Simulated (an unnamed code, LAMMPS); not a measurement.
# Localised basis functions on ionic liquid triethylsulfonium BF4- with Li salt at 350 K (168 atoms), part 2 of 2

Wanted: errors and times of a linear-scaling basis for ionic liquid triethylsulfonium BF4- with Li salt at 350 K (168 atoms). A setting counts as converged where the r.m.s. difference of forces stays under 1 % of the r.m.s. force.

unnamed code; Kohn-Sham DFT, PBE+D4, PAW (set soft_2), plane waves.

The cell: 36 C, 6 S, 90 H, 7 B, 28 F and 1 Li. The network of contacts between molecules at the start is that of the classical potential that made the cell. The density was typed from a rule of thumb and may lie off the real one at this temperature. Sampling is at Γ alone, for a cell whose shortest periodic width is 12 Å.

So far. Step 14 (Support functions medium, radius 5.16 Å): Forces differ from the reference by 0.33 meV/Å r.m.s., 0.033 % of their size, well within a tolerance of 1 %; the energy by -0.62 meV/atom. It took 14 times the reference's time (shared host, so rough). Step 15 (A repeat): Forces differ from the reference by 0 meV/Å r.m.s., 0 % of their size.

## Step 18: The first run in detail

The first run, on the default basis, asked for the full analyses, so its electronic structure is set out here.

Neighbours are counted within 1.34 Å (H-C), 1.85 Å (C-C), 2.21 Å (C-S), 1.72 Å (F-B), 2.16 Å (F-Li).

Length of the force by element and coordination:

```csv
element,coordination,atoms,mean length of the force (eV/Å),spread,least,most
B,all,7,2.83,1.33,0.647,4.46
C,all,36,2.02,0.917,0.278,4.66
F,all,28,1.55,0.671,0.418,2.91
F,1,25,1.54,0.701,0.418,2.91
F,2,3,1.60,0.321,1.25,2.03
H,all,90,1.08,0.594,0.289,3.32
Li,all,1,0.469,0,0.469,0.469
S,all,6,2.62,0.372,2.08,3.16
```

Löwdin charges by element and coordination (they lack the spilled electrons, 0.033 e an atom on average):

```csv
element,coordination,atoms,mean charge (e),spread,least,most
B,all,7,0.880,0.0043,0.874,0.886
C,all,36,-0.395,0.0585,-0.467,-0.313
F,all,28,-0.391,0.0235,-0.451,-0.349
F,1,25,-0.388,0.0236,-0.451,-0.349
F,2,3,-0.411,0.0064,-0.419,-0.404
H,all,90,0.213,0.0231,0.159,0.26
Li,all,1,0.814,0,0.814,0.814
S,all,6,0.764,0.0342,0.720,0.819
```

Density of states as counts of states in windows of 1 eV (from the Fermi level), total and the larger projections:

| from (eV) | to (eV) | total | F p | C p | H s |
| --- | --- | --- | --- | --- | --- |
| -10 | -9 | 23.8 | 0.0 | 5.0 | 7.6 |
| -9 | -8 | 8.2 | 0.0 | 2.0 | 2.5 |
| -8 | -7 | 0.0 | 0.0 | 0.0 | 0.0 |
| -7 | -6 | 38.5 | 10.0 | 15.4 | 5.5 |
| -6 | -5 | 42.3 | 13.1 | 16.7 | 6.2 |
| -5 | -4 | 49.7 | 20.9 | 15.7 | 5.8 |
| -4 | -3 | 48.9 | 5.4 | 26.9 | 11.5 |
| -3 | -2 | 87.8 | 41.1 | 24.6 | 15.1 |
| -2 | -1 | 52.7 | 37.4 | 8.0 | 5.1 |
| -1 | 0 | 27.3 | 26.8 | 0.2 | 0.1 |
| 0 | 1 | 0.7 | 0.7 | 0.0 | 0.0 |
| 1 | 3 | 0.0 | 0.0 | 0.0 | 0.0 |
| 3 | 4 | 5.9 | 0.0 | 1.7 | 0.4 |
| 4 | 5 | 17.2 | 0.0 | 5.0 | 1.3 |

With fixed occupations the program's Fermi level is the highest filled level; weight inside the gap is the broadening of levels at its edges.

Between -26 and -10 eV lie 108 more states.

Not all projections were asked for or kept, so they needn't add up to the total.

The levels nearest the highest filled one (over half full), pooled over k-points and spins:

| level less the highest filled one (eV) | occupation |
| --- | --- |
| -0.427 | 2 |
| -0.354 | 2 |
| -0.266 | 2 |
| -0.246 | 2 |
| -0.149 | 2 |
| 0 | 2 |
| 3.60 | 0 |
| 3.89 | 0 |
| 4.01 | 0 |
| 4.13 | 0 |
| 4.17 | 0 |
| 4.25 | 0 |

ELF in the ac plane at fractional y = 0.278, with atoms of H and S and C and B and F within 0.2 Å of it. It is the smooth field of the valence electrons, not physical close to the nuclei.

Ten even steps from '0' (0.01 × 1e-1) to '9' (9.98 × 1e-1), each cell a mean:
```
0599995100268867999501566520256651
0489973000024666898400111123211210
0023310002456786321000000134310000
0000000016873256312320000133210000
2100000017984268657763000000000001
0000000014887677524763000000000000
0000000001343225755431000036875100
0000000000000135787410000269998300
0000000000002575137752000258996100
1000001100003676469996004777653211
4100012210001344479995018999754566
7200013320000000036861017999635899
4000000100012321000000001454103788
0256300000157774100000010000000121
2799830000378875100000155201465200
2899830000257774211000156434677520
0355310000011231012000146556535640
0011100000024564211000489864479972
0256531000268667520000799961289982
0599951000367667520000478620025530
0145520000135776310000000000000000
0000000000000110000000121001101110
0022210000267642121002566421125751
0378862000699986788202687740267862
```
Columns run along a (12.1 Å), rows up along c (12.1 Å). Atoms in or near the plane, at fractional coordinates: H at (0.11, 0.97), H at (0.77, 0.54), H at (0.72, 0.22), H at (0.08, 0.37), S at (0.38, 0.82), C at (0.51, 0.75), C at (0.49, 0.63), H at (0.51, 0.97), H at (0.56, 0.57), B at (0.80, 0.99), B at (0.47, 0.30), F at (0.40, 0.20).

Electrostatic potential energy in the ac plane at fractional y = 0.278, with atoms of H and S and C and B and F within 0.2 Å of it. With pseudopotentials it is smooth inside the atoms' cores, unlike the true potential.

Values in eV, 13 rows by 16 columns, each cell a mean:
```
  4 -14  -4   4   4   1 -15 -25 -15   4   5   0 -21 -19   1   6
  5   4   4   4   1 -17 -25  -6   2   4   5   6   4   4   5   5
  4   4   4   4   1 -27 -34 -16 -19  -1   5   6   6   6   5   5
  5   5   5   5   4   0  -3 -14 -30  -4   4   5   5   3   4   5
  5   5   6   6   5   4   1 -29 -25   2   5   5   3  -6   3   4
  4   6   6   7   6   6   3 -10 -16 -11   4   2 -16  -8  -1  -1
  3   5   6   7   7   7   7   6   5   5   5   3  -5   2  -1 -10
  2  -4   4   7   7   3 -11   4   5   6   5   5   4   3   2   3
  2 -11   3   6   7   4 -14 -23  -8   5   5   3   0 -18 -20   2
  4   4   5   7   7   5 -14 -28 -11   4   5  -8  -2 -10 -21   2
  4   3   5   6   7  -2 -35  -7   5   6   5  -7   3   4  -1   4
  5   4   5   6   6   6   4   6   6   6   6   6   5   5   6   6
  5   2   3   5   5  -2  -6   0   2   5   5 -11 -19 -18 -12   5
```
Columns run along a (12.1 Å; values clipped at the 3rd and 97th percentile), rows up along c (12.1 Å). Atoms in or near the plane, at fractional coordinates: H at (0.11, 0.97), H at (0.77, 0.54), H at (0.72, 0.22), H at (0.08, 0.37), S at (0.38, 0.82), C at (0.51, 0.75), C at (0.49, 0.63), H at (0.51, 0.97), H at (0.56, 0.57), B at (0.80, 0.99), B at (0.47, 0.30), F at (0.40, 0.20).

Mean Löwdin charges: B +0.88, C -0.40, F -0.39, H +0.21, Li +0.81, S +0.76 e (they miss 1.1 % of the electrons, so they add up to more than the cell's charge).

## Step 19: Distances and neighbours

Bonds and neighbours are counted at the geometry of the runs.

Density 1.24 g/cm³, 10.59 Å³ an atom.

Pair distribution functions g(r), in bins of 0.2 Å:

| r (Å) | total | H-H | H-C | H-F | H-B | H-S | H-Li |
| --- | --- | --- | --- | --- | --- | --- | --- |
| 1.00 | 2.65 | 0.00 | 11.55 | 0.00 | 0.00 | 0.00 | 0.00 |
| 1.20 | 1.18 | 0.00 | 5.10 | 0.00 | 0.00 | 0.00 | 0.00 |
| 1.40 | 0.87 | 0.00 | 0.00 | 0.00 | 0.00 | 0.00 | 0.00 |
| 1.60 | 0.45 | 0.76 | 0.00 | 0.00 | 0.00 | 0.00 | 0.00 |
| 1.80 | 1.21 | 3.21 | 0.00 | 0.00 | 0.00 | 0.00 | 0.00 |
| 2.00 | 0.36 | 0.30 | 1.10 | 0.00 | 0.00 | 0.00 | 0.00 |
| 2.20 | 1.24 | 0.68 | 3.15 | 0.23 | 0.00 | 0.77 | 0.00 |
| 2.40 | 0.85 | 1.07 | 0.08 | 0.71 | 0.00 | 6.17 | 0.00 |
| 2.60 | 1.14 | 1.88 | 0.69 | 1.52 | 0.00 | 1.80 | 0.00 |
| 2.80 | 0.94 | 0.77 | 0.88 | 1.08 | 0.14 | 3.00 | 0.95 |
| 3.00 | 0.88 | 1.15 | 0.73 | 0.75 | 1.11 | 3.01 | 0.00 |
| 3.20 | 0.79 | 0.83 | 0.53 | 1.02 | 1.09 | 0.77 | 0.00 |
| 3.40 | 0.84 | 0.63 | 0.85 | 1.17 | 1.75 | 0.35 | 0.69 |
| 3.60 | 0.87 | 0.66 | 1.02 | 0.76 | 1.92 | 0.99 | 0.60 |
| 3.80 | 0.90 | 0.95 | 0.71 | 0.94 | 1.48 | 1.38 | 0.53 |
| 4.00 | 1.05 | 1.03 | 1.20 | 1.04 | 1.21 | 0.32 | 0.49 |
| 4.20 | 0.98 | 0.94 | 1.08 | 1.24 | 0.77 | 0.14 | 0.45 |
| 4.40 | 1.12 | 1.05 | 1.09 | 1.33 | 1.46 | 0.47 | 0.39 |
| 4.60 | 1.15 | 1.31 | 0.95 | 1.21 | 0.80 | 0.81 | 1.10 |
| 4.80 | 1.06 | 1.02 | 1.09 | 1.12 | 1.07 | 0.80 | 1.71 |
| 5.00 | 1.10 | 1.10 | 1.16 | 0.99 | 1.62 | 0.73 | 1.25 |
| 5.20 | 1.04 | 1.04 | 0.99 | 1.19 | 1.00 | 0.87 | 1.47 |
| 5.40 | 0.96 | 0.84 | 0.98 | 0.98 | 0.89 | 1.12 | 0.54 |
| 5.60 | 1.00 | 0.99 | 0.98 | 0.94 | 1.10 | 0.67 | 1.25 |
| 5.80 | 1.04 | 0.97 | 1.08 | 0.89 | 1.03 | 0.97 | 0.47 |
| 6.00 | 1.04 | 1.09 | 0.97 | 1.06 | 0.88 | 1.02 | 1.76 |

Bonds by pair of elements; cutoffs follow the first minimum of g(r), held within bounds set by covalent radii, and pairs that aren't listed don't count as bonded:

```csv
pair A-B,cutoff (Å),bonds,mean length (Å),spread (Å),shortest (Å),B about A,A about B
H-C,1.34,90,1.09,0.031,1.02,1,2.5
C-C,1.85,18,1.51,0.033,1.43,1,1
C-S,2.21,18,1.83,0.04,1.75,0.5,3
F-B,1.72,28,1.42,0.033,1.35,1,4
F-Li,2.16,3,1.99,0.112,1.90,0.107,3
```

How many atoms have how many bonded neighbours:

```
element  mean   1  2  3   4
      B     4   0  0  0   7
      C     4   0  0  0  36
      F  1.11  25  3  0   0
      H     1  90  0  0   0
     Li     3   0  0  1   0
      S     3   0  0  6   0
```

By these cutoffs all B atoms have 4, all C atoms have 4, 89 % of F atoms have 1 and all H atoms have 1 bonded neighbour.

Local excerpt of 11 atoms (numbers count through the whole input) about Li168, the only Li atom; x, y, z are measured from there.

```
 atom      x      y      z  distance (Å)  bonds  Löwdin charge (e)     Fx     Fy  Fz (eV/Å)
Li168   0.00   0.00   0.00          0.00      3               0.81   0.08   0.19      -0.42
 F141   1.62   0.04   0.98          1.89      2              -0.41   0.47   0.23      -1.14
 F152   0.73  -1.47  -1.01          1.93      2              -0.40  -0.64   1.34       1.38
 F155  -0.47   2.04  -0.48          2.15      2              -0.42  -0.81  -0.89       0.92
 F162  -1.83  -0.83   0.88          2.20      1              -0.38  -0.74   0.40       0.75
 F157   1.33   1.19  -1.33          2.23      1              -0.36   0.64   1.57      -1.66
 B153   0.50   2.33  -1.51          2.82      4               0.88  -3.66  -0.22       0.90
 H104  -0.12   1.85   2.21          2.88      1               0.21   0.47  -0.08      -0.03
 F161  -2.74   0.45  -0.80          2.89      1              -0.41   0.09  -0.58       0.41
 B158  -2.93   0.05   0.60          2.99      4               0.87   0.16   2.01      -3.30
 B148   0.26  -2.26  -2.09          3.09      4               0.89   0.72   1.28       0.67
```

The column of bonds counts only the pairs H-C within 1.34 Å, C-C within 1.85 Å, C-S within 2.21 Å, F-B within 1.72 Å, F-Li within 2.16 Å; other neighbours, such as metal atoms beside each other in a compound, aren't counted, and periodic images can show an atom twice.

## Step 20: Summary of results

```yaml
free_energy_per_atom: -237.2196 eV/atom
pressure: 1.863 GPa
r_m_s_force_component: 1 eV/Å
spacing_of_highest_filled_and_lowest_empty_level: 3.598 eV
wall_time_of_the_11_dft_runs: 7.8 min
```

What this shows: Against plane waves at 750 eV, the forces differ by 0.43 meV/Å (0.043 %) with support functions medium, and by 0.33 meV/Å in the closest run (support functions medium, radius 5.16 Å). At 168 atoms the fastest of the runs at a preset level, support functions low, takes 3.8 times the time of plane waves, in 12 SCF cycles against 10. Differences between support functions and plane waves include what basis error the plane-wave run still has. As the radius goes from 3.34 to 5.16 Å, the force difference goes from 0.46 to 0.33 meV/Å, and the time from 35 s to 1.9 min.

Between filled and empty levels lie 3.60 eV (at Γ alone); a semilocal functional tends to put such gaps too low. In a disordered cell it changes from sample to sample and from frame to frame. With the cutoffs above, all B atoms have 4, all C atoms have 4, 89 % of F atoms have 1 and all H atoms have 1 bonded neighbour.

**Limits.** The force components of 1.0 eV/Å r.m.s. hold both thermal displacement and the mismatch between the potential that made the cell and DFT, above all in bond lengths inside molecules. The pressure of 1.9 GPa is that of one thermal frame, in which the classical model's bond lengths enter as well as the volume, without the kinetic term and with the strain of bonds inside molecules.

Wall times in the study that this comes from, which may hold more runs than are used here (LiB7H90C36S6F28, 168 atoms), on shared hosts:

| program | run | level | k-mesh | cutoff | hardware | runs | wall time |
| --- | --- | --- | --- | --- | --- | --- | --- |
| unnamed code | SCF and DOS | PBE+D4 | 1×1×1 | 420 eV | 8 threads of AMD EPYC 9R45 (Zen 5) | 2 | 7 to 8 s each |
| unnamed code | SCF | PBE+D4 | 1×1×1 | 750 eV | 8 threads of AMD EPYC 9R45 (Zen 5) | 1 | 8.3 s |
| unnamed code | SCF | PBE+D4, medium-accuracy support functions | 1×1×1 | 631 eV | 8 threads of AMD EPYC 9R45 (Zen 5) | 7 | 35 s to 1.9 min each |
| unnamed code | SCF | PBE+D4, low-accuracy support functions | 1×1×1 | 420 eV | 8 threads of AMD EPYC 9R45 (Zen 5) | 1 | 32 s |

[Logs are printed without paths, hosts, clocks, repeated set-up lines and the standing remarks that a program may print on its own settings, such as how far it seeks lower states.]

[Hosts, paths, dates, database ids (printed as entryN), source tags and the programs' standing remarks are cut or masked in the printed files.]
